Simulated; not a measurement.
# Charge state −1 of Mg_Ga in GaN (F-43m)

Wanted: the geometry of Mg_Ga at charge −1 in GaN (F-43m), and the states that it brings. We take a cell of 54 host atoms with 1 Ga taken out and 1 Mg put in.

Calculated with an electronic-structure code; plane-wave PAW DFT, r2SCAN; relaxation of all atoms of a supercell at fixed charge in a uniform background; PAW set soft_1.

## 1. The structure

The cell holds 54 atoms: 26 Ga, 27 N and 1 Mg. Its edges and angles: a = 9.542 Å, b = 9.542 Å, c = 9.542 Å, α = 60.0°, β = 60.0°, γ = 60.0°. It derives from GaN (space group F-43m). Nearest the centre at fractional (0.333, 0.667, 0.667): Mg35 at 0.00 Å, N30 at 1.95 Å, N18 at 1.95 Å, N34 at 1.95 Å, N36 at 1.95 Å, Ga33 at 3.18 Å, Ga17 at 3.18 Å, Ga29 at 3.18 Å. The cell carries charge −1.

Structure file:

```xyz
54
Lattice="0.0000 6.7473 6.7473 6.7473 0.0000 6.7473 6.7473 6.7473 0.0000" Properties=species:S:1:pos:R:3 pbc="T T T"
Ga    0.0000    0.0000    0.0000
N     1.1245    1.1245    1.1245
Ga    2.2491    2.2491    0.0000
N     3.3736    3.3736    1.1245
Ga    4.4982    4.4982    0.0000
N     5.6227    5.6227    1.1245
Ga    2.2491    0.0000    2.2491
N     3.3736    1.1245    3.3736
Ga    4.4982    2.2491    2.2491
N     5.6227    3.3736    3.3736
Ga    6.7473    4.4982    2.2491
N     7.8718    5.6227    3.3736
Ga    4.4982    0.0000    4.4982
N     5.6227    1.1245    5.6227
Ga    6.7473    2.2491    4.4982
N     7.8718    3.3736    5.6227
Ga    8.9964    4.4982    4.4982
N    10.1209    5.6227    5.6227
Ga    0.0000    2.2491    2.2491
N     1.1245    3.3736    3.3736
Ga    2.2491    4.4982    2.2491
N     3.3736    5.6227    3.3736
Ga    4.4982    6.7473    2.2491
N     5.6227    7.8718    3.3736
Ga    2.2491    2.2491    4.4982
N     3.3736    3.3736    5.6227
Ga    4.4982    4.4982    4.4982
N     5.6227    5.6227    5.6227
Ga    6.7473    6.7473    4.4982
N     7.8718    7.8718    5.6227
Ga    4.4982    2.2491    6.7473
N     5.6227    3.3736    7.8718
Ga    6.7473    4.4982    6.7473
N     7.8718    5.6227    7.8718
Mg    8.9964    6.7473    6.7473
N    10.1209    7.8718    7.8718
Ga    0.0000    4.4982    4.4982
N     1.1245    5.6227    5.6227
Ga    2.2491    6.7473    4.4982
N     3.3736    7.8718    5.6227
Ga    4.4982    8.9964    4.4982
N     5.6227   10.1209    5.6227
Ga    2.2491    4.4982    6.7473
N     3.3736    5.6227    7.8718
Ga    4.4982    6.7473    6.7473
N     5.6227    7.8718    7.8718
Ga    6.7473    8.9964    6.7473
N     7.8718   10.1209    7.8718
Ga    4.4982    4.4982    8.9964
N     5.6227    5.6227   10.1209
Ga    6.7473    6.7473    8.9964
N     7.8718    7.8718   10.1209
Ga    8.9964    8.9964    8.9964
N    10.1209   10.1209   10.1209
```

The host's dielectric constants go in as inputs: 6.00 for the electrons alone, 10.56 with the ions, computed on the host (DFPT, PBEsol, on the r2SCAN cell), and a cell off the functional's own equilibrium shifts the ionic part.

The cell's shortest repeat is 9.5 Å.

## 2. Relaxing the atoms, r2SCAN

Each atom starts 0.05 Å or so off its site in a random direction: a symmetric start keeps its symmetry, and would miss off-centre moves and Jahn–Teller distortions. Forces are taken on a 2×2×2 shifted mesh. The cell holds 1 electron more than the neutral one, with a uniform background that keeps it neutral on the whole.

qm1.relax/input.yaml reads:

```yaml
crystal:
  lattice:
    - [0.0, 2.24909694, 2.24909694]
    - [2.24909694, 0.0, 2.24909694]
    - [2.24909694, 2.24909694, 0.0]
  atoms:
    - { symbol: Ga, position: [0.0, 0.0, 0.0] }
    - { symbol: "N", position: [0.25, 0.25, 0.25] }
  supercell: [3, 3, 3]
  defects: [{ substitution: { at: 34, symbol: Mg } }]
total_charge: -1
basis:
  ecutwfc: 500
  xc_grid: 2
hamiltonian:
  xc: r2scan
  pseudopotentials: { kind: paw, paw: { folder: soft_1 } }
kpoints:
  mp_grid: { grid: [2, 2, 2], shift: [0.5, 0.5, 0.5] }
scf:
  occupations: { method: fixed }
  max_iter: 80
output:
  forces: true
  charged_corrections:
    epsilon: 6.0
    static_epsilon: 10.56
    defect_position: [0.333333, 0.666667, 0.666667]
relax:
  f_tol: 0.02
  max_steps: 60
  random_displacement: { amplitude: 0.05, seed: 9600 }
checkpoint:
  write: "../qm1.relax.run"
  compress: false
  write_wavefunctions: false
  write_every: 100000
```

On the command line:

```sh
dft run input.yaml --threads 8 --pin off --max-ram 18841MiB --backend cpu --events-out ev --progress --plain --runs-dir out
```

Numbers of over 12 decimals in the logs are rounded to 6 here.

Output:

```text
[... repeated set-up lines and file paths are left out, and long positions are rounded to six places ...]
Engine: dft, aarch64-unknown-linux-gnu
Pseudopotentials: kind: paw
Pseudopotential: Ga, paw, valence charge 13, recommended cutoff 500 eV (meta_gga), soft_1/Ga.paw
Pseudopotential: N, paw, valence charge 5, recommended cutoff 500 eV (meta_gga), soft_1/N.paw
Pseudopotential: Mg, paw, valence charge 10, recommended cutoff 500 eV (meta_gga), soft_1/Mg.paw
Functional definition: r2SCAN
  parameter k0 = 0.174
  parameter k1 = 0.065
  parameter a1 = 4.9479
  exchange = r2scan_x(k0 = k0, k1 = k1, a1 = a1)
  correlation = r2scan_c
Crystal: 54 atoms, lattice volume = 614.353 Å³
Basis set: ecut = 500 eV, 15593 PW (Γ), exchange–correlation on 144×144×144 points (8 copies of the dense FFT grid, shifted against one another)
Bands: 296, of which v1, the nominal top of the filled ones, is band 242 counted from 1 (241 counted from 0)
Symmetry: 1 space group operations
k-points: 4 of 8 (time reversal used)
Non-local potential: Ga, projectors of the file, l = 0: 2, l = 1: 2, l = 2: 3, l = 3: 1
Non-local potential: N, projectors of the file, l = 0: 2, l = 1: 2, l = 2: 1
Non-local potential: Mg, projectors of the file, l = 0: 3, l = 1: 2, l = 2: 1
PAW form: soft (Blöchl's): semilocal exchange-correlation on the pseudo side does not see the compensation charge
PAW frozen core: Ga, regenerated for the run's functional (the file was generated under x = pbe(κ = 0.804, μ = 0.219515), c = pbe(β = 0.066725))
PAW frozen core: N, regenerated for the run's functional (the file was generated under x = pbe(κ = 0.804, μ = 0.219515), c = pbe(β = 0.066725))
PAW frozen core: Mg, regenerated for the run's functional (the file was generated under x = pbe(κ = 0.804, μ = 0.219515), c = pbe(β = 0.066725))
PAW one-centre angular grid: Ga, 590 points (default); XC on 160 Gauss nodes
PAW one-centre angular grid: N, 302 points (default); XC on 160 Gauss nodes
PAW one-centre angular grid: Mg, 302 points (default); XC on 224 Gauss nodes
Initial density: superposition of atomic densities (chi_scale 0.1, normalization cell, long waves kept (reshape's long-wave potential 0.06 eV rms))
Initial wavefunctions: pseudopotential atomic-orbital guess
Functional: x = r2scan, c = r2scan; τ floored in thin density (d = 2e-4 eV/Å³)
SCF iter   1: F=—  HF=-110897.939338 eV  |F-HF|=—  |Δ(HF+E_count)|=         —  Δρ=1.11e-1  dr2=6.78e1  dr2_τ=8.04e0  ethr=3.10e-3  ⟨swp⟩=4.0  Hψ=3142  notcnv=0  defer=196
preconditioner: auto → Resta (q_TF=auto, 2.622 Å⁻¹)  ε∞=4.4  [insulator: Δε(μ)=3.306 eV  Ē_g=17.608 eV  n_scr=168 (ndim 8)  ℏωp=32.7 eV  f_vac=0.000  ε∞_Penn≈4.4]
SCF iter   2: F=—  HF=-110884.644312 eV  |F-HF|=—  |Δ(HF+E_count)|=    1.33e1  Δρ=5.01e-2  dr2=9.13e0  dr2_τ=1.05e0  ethr=3.10e-3  ⟨swp⟩=3.0  Hψ=2272  notcnv=0  defer=204
SCF iter   3: F=—  HF=-110885.920482 eV  |F-HF|=—  |Δ(HF+E_count)|=    1.28e0  Δρ=1.79e-2  dr2=1.51e0  dr2_τ=1.02e-1  ethr=1.89e-3  ⟨swp⟩=3.0  Hψ=1955  notcnv=0  defer=202
SCF iter   4: F=—  HF=-110885.910398 eV  |F-HF|=—  |Δ(HF+E_count)|=   1.01e-2  Δρ=3.24e-3  dr2=5.95e-2  dr2_τ=4.31e-3  ethr=3.13e-4  ⟨swp⟩=2.0  Hψ=1358  notcnv=0  defer=206
SCF iter   5: F=—  HF=-110885.922016 eV  |F-HF|=—  |Δ(HF+E_count)|=   1.16e-2  Δρ=2.43e-3  dr2=1.80e-2  dr2_τ=5.93e-4  ethr=1.23e-5  ⟨swp⟩=2.0  Hψ=2184  notcnv=0  defer=208
SCF iter   6: F=—  HF=-110885.918689 eV  |F-HF|=—  |Δ(HF+E_count)|=   3.33e-3  Δρ=6.39e-4  dr2=2.23e-3  dr2_τ=6.23e-5  ethr=3.71e-6  ⟨swp⟩=2.0  Hψ=1939  notcnv=0  defer=208
SCF iter   7: F=—  HF=-110885.918706 eV  |F-HF|=—  |Δ(HF+E_count)|=   1.75e-5  Δρ=1.77e-4  dr2=1.96e-4  dr2_τ=2.57e-5  ethr=4.61e-7  ⟨swp⟩=2.0  Hψ=2111  notcnv=0  defer=205
SCF iter   8: F=-110885.918684 eV  HF=-110885.918674 eV  |F-HF|=1.00e-5  |Δ(HF+E_count)|=   3.24e-5  Δρ=4.67e-5  dr2=8.54e-6  dr2_τ=6.38e-7  ethr=2.07e-9  ⟨swp⟩=3.0  Hψ=4120  notcnv=0
SCF 1 converged in 8 iterations: F = -110885.918684 eV  dr2 = 8.54e-6
  greatest PAW one-centre occupation: 1.000 electrons in one spin orbital (limit 2), on the Mg atom at site 34 (counted from 0), in its partial waves of l = 0
relax step   1: F+E_penalty+E_count = -110885.91868396 eV  Δ(F+E_penalty+E_count) = +0.000e0 eV  max|allowed force component| = 2.596e0 eV/Å  Δτ_max = 0.0000 Å  (8 SCF iters, dr2 threshold 1.00e-5 eV, accepted)
[... the SCF cycles and remarks between the steps are left out from here to the last step ...]
relax step   2: F+E_penalty+E_count = -110887.21261500 eV  Δ(F+E_penalty+E_count) = -1.294e0 eV  max|allowed force component| = 1.264e0 eV/Å  Δτ_max = 0.0556 Å  (6 SCF iters, dr2 threshold 1.00e-4 eV, accepted)
relax step   3: F+E_penalty+E_count = -110887.66644914 eV  Δ(F+E_penalty+E_count) = -4.538e-1 eV  max|allowed force component| = 4.760e-2 eV/Å  Δτ_max = 0.0482 Å  (6 SCF iters, dr2 threshold 9.99e-5 eV, accepted)
relax step   4: F+E_penalty+E_count = -110887.66645510 eV  Δ(F+E_penalty+E_count) = -5.956e-6 eV  max|allowed force component| = 4.736e-2 eV/Å  Δτ_max = 0.0000 Å  (4 SCF iters, accepted)
SCF iter   1: F=—  HF=-110887.667059 eV  |F-HF|=—  |Δ(HF+E_count)|=         —  Δρ=3.09e-4  dr2=3.76e-4  dr2_τ=1.63e-3  ethr=9.96e-7  ⟨swp⟩=2.2  Hψ=2346  notcnv=0  defer=208
SCF iter   2: F=—  HF=-110887.667218 eV  |F-HF|=—  |Δ(HF+E_count)|=   1.58e-4  Δρ=1.66e-4  dr2=1.13e-4  dr2_τ=2.52e-6  ethr=7.76e-8  ⟨swp⟩=2.0  Hψ=2256  notcnv=0  defer=193
SCF iter   3: F=—  HF=-110887.667193 eV  |F-HF|=—  |Δ(HF+E_count)|=   2.48e-5  Δρ=3.22e-5  dr2=7.46e-6  dr2_τ=1.19e-6  ethr=2.33e-8  ⟨swp⟩=2.0  Hψ=1851  notcnv=0  defer=193
SCF iter   4: F=—  HF=-110887.667153 eV  |F-HF|=—  |Δ(HF+E_count)|=   4.02e-5  Δρ=1.41e-5  dr2=1.23e-6  dr2_τ=1.67e-7  ethr=1.54e-9  ⟨swp⟩=2.0  Hψ=1851  notcnv=0  defer=193
SCF iter   5: F=—  HF=-110887.667153 eV  |F-HF|=—  |Δ(HF+E_count)|=   7.00e-8  Δρ=4.45e-6  dr2=1.68e-7  dr2_τ=5.97e-9  ethr=2.53e-10  ⟨swp⟩=2.0  Hψ=1954  notcnv=0  defer=193
SCF iter   6: F=-110887.667153 eV  HF=-110887.667153 eV  |F-HF|=2.75e-8  |Δ(HF+E_count)|=   6.74e-9  Δρ=1.92e-6  dr2=2.02e-8  dr2_τ=1.85e-9  ethr=2.07e-11  ⟨swp⟩=4.0  Hψ=3992  notcnv=0
SCF 5 converged in 6 iterations: F = -110887.667153 eV  dr2 = 2.02e-8
relax step   5: F+E_penalty+E_count = -110887.66715256 eV  Δ(F+E_penalty+E_count) = -6.975e-4 eV  max|allowed force component| = 1.563e-3 eV/Å  Δτ_max = 0.0045 Å  (6 SCF iters, accepted)
NSCF: frozen V_eff on 4 k-points
the band table was solved once a step of the walk had ended and its energy, with any forces and stress, was formed, with the checks that follow a solve (4594 applications of the Hamiltonian). They found nothing against the state; [...]
iter 1 solved again at ethr=4.19e-12 eV; its pass at ethr=3.10e-3 eV (dr2=2.03e-8 eV) is discarded
SCF iter   1: F=—  HF=-110887.667153 eV  |F-HF|=—  |Δ(HF+E_count)|=         —  Δρ=1.92e-6  dr2=2.02e-8  dr2_τ=1.85e-9  ethr=4.19e-12  ⟨swp⟩=1.0  Hψ=3296  notcnv=0
SCF iter   2: F=-110887.667153 eV  HF=-110887.667153 eV  |F-HF|=5.09e-10  |Δ(HF+E_count)|=   8.93e-9  Δρ=7.02e-7  dr2=3.38e-9  dr2_τ=3.74e-10  ethr=4.18e-12  ⟨swp⟩=3.0  Hψ=3136  notcnv=0
SCF 6 converged in 2 iterations: F = -110887.667153 eV  dr2 = 3.38e-9
NSCF: frozen V_eff on 4 k-points
the band table was solved once a step of the walk had ended and its energy, with any forces and stress, was formed, with the checks that follow a solve (3568 applications of the Hamiltonian). They found nothing against the state; [...]
SCF converged after 2 iterations
Free energy (F): -110887.667153 eV
Harris-Foulkes:  -110887.667153 eV  (|F-HF|=5.09e-10)
Internal energy: -110887.667153 eV  (E = F + TS)
E sigma→0 (E₀):  -110887.667153 eV
Fermi energy:    9.358272 eV
--- Per-component energies (eV) ---
  E_band       = -729.686136
  E_kinetic    = 6472.590099
  E_local      = -38622.708110  (includes V_loc(G=0)·N_el)
  E_nonlocal   = -1148.287026
  E_hartree    = 23986.399916
  E_xc         = -3109.471008
  E_vxc        = -3779.227572  (∫ρ·V_xc dr)
  E_paw        = -56110.395402  (= ΣΔE_a)
  E_vpaw       = -11831.775441  (= ΣTr[D̂ρ^β])
  E_aug_tail   = 0.000455  (compensation charges beyond the density's cutoff)
  E_vtau       = 206.921826  (kinetic-family band-sum trace: ∫τ·v_τ [+ j·A + Jᵃ·Aᵃ] dr)
  E_ewald      = -42337.991920
  E_core_change = -17.804157  (= ΣΔE_core)
  E_smearing   = -0.000000  (= −TS)
  E_closure    = 0.000000  (closes the sum)
  E_deformation_potential = -17.990634  (in the stress; not in F)
  Σ components = -110887.667153   (vs F -110887.667153, Δ=0.00e0)
--- Forces (eV/Å), atoms counted from 1 ---
  atom   1  Ga    -0.00104561    -0.00003884    -0.00011870
  atom   2  N      0.00018680    -0.00025242    -0.00050094
  [... 14 atoms left out ...]
  atom  17  Ga     0.00100879     0.00093915     0.00107539
  atom  18  N      0.00143916    -0.00053356    -0.00111597
  [... 6 atoms left out ...]
  atom  25  Ga    -0.00099255    -0.00131028     0.00118367
  [... 3 atoms left out ...]
  atom  29  Ga     0.00126158     0.00108289     0.00096993
  atom  30  N     -0.00010850     0.00100036    -0.00093611
  [... 2 atoms left out ...]
  atom  33  Ga     0.00119995     0.00113443     0.00082711
  atom  34  N     -0.00031518    -0.00065698     0.00047765
  atom  35  Mg    -0.00154857     0.00010671    -0.00063436
  atom  36  N      0.00112876     0.00078850     0.00050163
  [... 10 atoms left out ...]
  atom  47  Ga     0.00129001    -0.00099844    -0.00139164
  [... 7 atoms left out ...]
  max |Σ_I F_I| component: 1.01e-2 eV/Å
--- Charged-cell corrections in eV (Makov–Payne, q = -1.000 e, ε = 10.560) ---
  F (periodic)     = -110887.667153  (uncorrected; the corrections below are reported, never added to it)
  E_corr1          = +0.231646  (monopole, q²α_M/2εL)
  F Makov-Payne    = -110887.435507  (F + E_corr1; no measured alignment; for a localised charge, not one spread in a band: unchecked)
  no potential alignment in this run, which stands beside a crystal: run the host's input off dft write-host-input, and read the two finished runs by dft place-levels (neither reads a slab, a wire or a sheet, whose cell leaves a vacuum)
--- Band table (eV) ---
  k-point 0: bands = ["-65.8318", "-30.9506", "-30.9505", "-30.9504", [... 288 left out ...] "18.8223", "18.9172", "19.6708", "20.0474"]
  k-point 1: bands = ["-65.8318", "-30.9506", "-30.9505", "-30.9504", [... 288 left out ...] "18.4059", "19.0376", "19.2376", "19.5250"]
  [... further k-points left out ...]
--- Relaxed structure (5 steps of the walk, 5 accepted, 0 SCFs on fresh bases) ---
  F+E_penalty+E_count = -110887.66715256 eV   max|allowed force component| = 1.563e-3 eV/Å
  atoms:
    - { symbol: Ga, position: [0.001138, 0.000100, -0.001012] }
    - { symbol: N, position: [0.084084, 0.083860, 0.082749] }
    [... 14 atoms left out ...]
    - { symbol: Ga, position: [0.000433, 0.668438, 0.667326] }
    - { symbol: N, position: [0.074588, 0.753701, 0.752581] }
    [... 6 atoms left out ...]
    - { symbol: Ga, position: [0.335262, 0.333617, -0.002765] }
    [... 3 atoms left out ...]
    - { symbol: Ga, position: [0.335261, 0.333615, 0.667323] }
    - { symbol: N, position: [0.420521, 0.407775, 0.752578] }
    [... 2 atoms left out ...]
    - { symbol: Ga, position: [0.335264, 0.668439, 0.332501] }
    - { symbol: N, position: [0.420521, 0.753695, 0.406662] }
    - { symbol: Mg, position: [0.334007, 0.667210, 0.666099] }
    - { symbol: N, position: [0.420514, 0.753692, 0.752573] }
    [... 10 atoms left out ...]
    - { symbol: Ga, position: [0.665175, 0.333621, 0.667318] }
    [... 7 atoms left out ...]
```

Run time: 2 min. Hardware: 8 threads of Arm Neoverse V2, shared host; peak memory 4.8 GiB; 15 min of CPU time.

The steps of the relaxation:

| step | energy less that of the first step (eV) | largest force component (eV/Å) |
| --- | --- | --- |
| 1 | 0.0000 | 2.5956 |
| 2 | -1.2939 | 1.2642 |
| 3 | -1.7478 | 0.0476 |
| 4 | -1.7478 | 0.0474 |
| 5 | -1.7485 | 0.0016 |

The atoms that moved most (Å, from the sites as typed, ahead of the random displacement, the mean shift of all atoms taken out):

| atom | dx | dy | dz | length |
| --- | --- | --- | --- | --- |
| N18 | 0.043 | -0.042 | -0.042 | 0.074 |
| N36 | 0.042 | 0.042 | 0.042 | 0.074 |
| N30 | -0.042 | 0.043 | -0.042 | 0.074 |
| N34 | -0.042 | -0.042 | 0.043 | 0.074 |
| Ga31 | -0.007 | -0.007 | 0.017 | 0.019 |
| Ga33 | 0.007 | 0.007 | 0.017 | 0.019 |
| Ga25 | -0.017 | -0.007 | 0.007 | 0.019 |
| Ga23 | -0.007 | 0.017 | -0.007 | 0.019 |

The largest force component ends at 0.0016 eV/Å, within the tolerance of 0.02 eV/Å. The energy fell by 1.75 eV, counted from the randomly displaced start.

Neighbours of Mg35 at the end:

| atom | distance (Å) |
| --- | --- |
| N18 | 2.021 |
| N30 | 2.021 |
| N34 | 2.021 |
| N36 | 2.022 |
| Ga17 | 3.171 |
| Ga33 | 3.171 |
| Ga13 | 3.171 |
| Ga29 | 3.171 |
| Ga5 | 3.171 |
| Ga25 | 3.172 |
| Ga31 | 3.172 |
| Ga21 | 3.172 |
| Ga23 | 3.172 |
| Ga47 | 3.172 |
| Ga51 | 3.172 |
| Ga53 | 3.172 |

## 3. Outcome

```json
{
  "charge": "−1",
  "total moment": "none, the run has no spin polarisation",
  "energy gained in the first finished relaxation of this state as set up": "1.75 eV, from the randomly displaced start",
  "largest displacement from the ideal sites": "0.07 Å",
  "neighbours of Mg35": "N 2.02, N 2.02, N 2.02, N 2.02, Ga 3.17, Ga 3.17, Ga 3.17, Ga 3.17, Ga 3.17, Ga 3.17, Ga 3.17, Ga 3.17, Ga 3.17, Ga 3.17 Å",
  "move of Mg35 off its site": "0.00 Å"
}
```

In words: At charge −1 the cell relaxes by 1.75 eV from its start (a figure that depends in part on that start) in its first finished relaxation; after the last one (r2SCAN) atoms stand up to 0.07 Å from the ideal sites. The energy fell by 1.748 eV from the randomly displaced start; against the sites as typed, N18 ends farthest off, by 0.07 Å, once the mean shift is taken out. The character of the states at the filling edge was not obtained, because no run with that analysis finished for this charge. Keep in mind: r2SCAN makes the gap too small and tends to spread out bound carriers.

[Logs are printed without paths, hosts, clocks, repeated set-up lines and the standing remarks that a program may print on its own settings, such as how far it seeks lower states.]

[Hosts, paths, dates, database ids (printed as entryN), source tags and the programs' standing remarks are cut or masked in the printed files.]

[A defect's name tells the site on which it was built; relaxed atoms can leave that site.]

[For some hosts the program warned that the k-mesh of the response run may be too coarse for force constants and the static dielectric constant; such warnings are not shown here.]
